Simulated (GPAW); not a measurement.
# Calculated records

```json
{"subject": "1T-SnSTe monolayer: simulated STM images", "lattice_ang": [[3.8831, -0.0, 0.0], [-1.9416, 3.3629, 0.0], [0.0, 0.0, 19.3157]], "atoms": [["Te", 0.6667, 0.3333, 0.4142], ["Sn", 1.0, 0.0, 0.5123], ["S", 0.3333, 0.6667, 0.5858]], "method": "GPAW, PAW setups; slab in vacuum (and 1 further level or step)", "program": "GPAW 26.7.0", "settings_of_one_run": "mode pw, cutoff 400 eV, PBE, k mesh (9, 9), fermi-dirac smearing, smearing width 0.05 eV, nbands 200, dipole on, probe 5.8 Å, height 3.5 Å, vac 8 Å, STM (-0.5, 0.5) V", "cost": "3 runs, 22 min in all on 1 thread of Arm Neoverse N1, shared host (the runs of this entry)", "notes": "The images are of Tersoff-Hamann type: an s-wave tip, no tip-sample forces, heights closer than in a microscope. The relaxation of atoms and cell ran in a fully periodic cell without the dipole layer, so the atoms of this polar layer felt a small spurious field. The layer’s cell and atoms come from the relaxation; spin-orbit coupling and temperature are left out.", "results": {"work_function_upper_and_lower_face": "5.513 and 4.815 eV", "dipole_along_the_normal": "-0.0507 e Å", "corrugation_at_minus_0p5_v": "0.343 Å", "corrugation_at_0p5_v": "0.329 Å"}}
```

[Logs are printed without paths, hosts, clocks, repeated set-up lines and the standing remarks that a program may print on its own settings, such as how far it seeks lower states.]

[Hosts, paths, dates, database ids (printed as entryN), source tags and the programs' standing remarks are cut or masked in the printed files.]
